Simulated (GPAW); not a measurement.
# 1T-IrSTe monolayer: dipole along the normal against field, fitted and tested on a withheld row

System: 1T-IrSTe monolayer, 1 Te, 1 Ir and 1 S in the cell. Cell as run: a = 3.685, b = 3.685, c = 18.693 Å, angles 90.0, 90.0, 120.0°, 3 atoms. From the study “Screening of a field by 1T-IrSTe monolayer”.

Method: GPAW, PAW setups; layer in a repeated cell with vacuum, relaxation of atoms and in-plane cell; induced dipole against applied field (GPAW 26.7.0). Settings shared by all rows: cutoff 400 eV. The relaxation of atoms and cell ran in a fully periodic cell without the dipole layer, so the atoms of this polar layer felt a small spurious field. The cell holds an odd number of electrons, so without spin polarisation it must come out metallic and without a moment, whatever its true state. The layer's cell and atoms come from the relaxation; spin-orbit coupling and temperature are left out.

Computed values, one withheld:

```csv
field (V/Å),dipole along the normal (e·Å)
-0.2,-0.1161
-0.1,?
-0.05,-0.0673
0,-0.0513
0.05,-0.0348
0.1,-0.0185
0.2,0.0142
0.3,0.0469
```

**Question.** Choose a law, fit it, and give the withheld dipole along the normal (field = -0.1 V/Å).

**Law.** In a weak field the induced dipole is proportional to the field, so the points should lie on a straight line whose intercept is the permanent dipole. In symbols, p = c0 + c1 F, with dipole along the normal in e·Å.

**Fit.** Least squares on 7 rows: the means are 0.0571429 for F and -0.0324143 for the value; the sums about the means are Sxx = 0.162143 and Sxy = 0.0528707. So c1 = Sxy/Sxx = 0.326075 and c0 = -0.0324143 − c1 × 0.0571429 = -0.051047.

```csv
field (V/Å),computed,fit,computed − fit
-0.2,-0.1161,-0.11626,0.00016
-0.05,-0.0673,-0.06735,0.00005
0,-0.0513,-0.05105,-0.00025
0.05,-0.0348,-0.03474,-0.00006
0.1,-0.0185,-0.01844,-0.00006
0.2,0.0142,0.01417,0.00003
0.3,0.0469,0.04678,0.00012
```

The slope, 0.326 e Å²/V, is the response of the cell; times 14.40 eV Å it is a polarisability volume α of 4.7 Å³. Over the cell's area of 11.76 Å², 4πα/A = 5.02 Å, which in a slab model is d (1 − 1/ε).

**Prediction.** At field = -0.1 V/Å the law predicts -0.08365 e·Å. The computed value is -0.0836 e·Å, within one unit of its last digit of the prediction. The row lies between fitted rows, so this is an interpolation. The miss is of the size of the rounding of the printed values.

Measured cost of this study's runs, whether or not they are used above (GPAW, whole script, PBE, TeIrS, 3 atoms, k-mesh 9×9, cutoff 400 eV): 8 runs, 16 to 48 s each, on 1 thread of AMD EPYC 9B14 (Zen 4), shared host.

[Logs are printed without paths, hosts, clocks, repeated set-up lines and the standing remarks that a program may print on its own settings, such as how far it seeks lower states.]

[Hosts, paths, dates, database ids (printed as entryN), source tags and the programs' standing remarks are cut or masked in the printed files.]
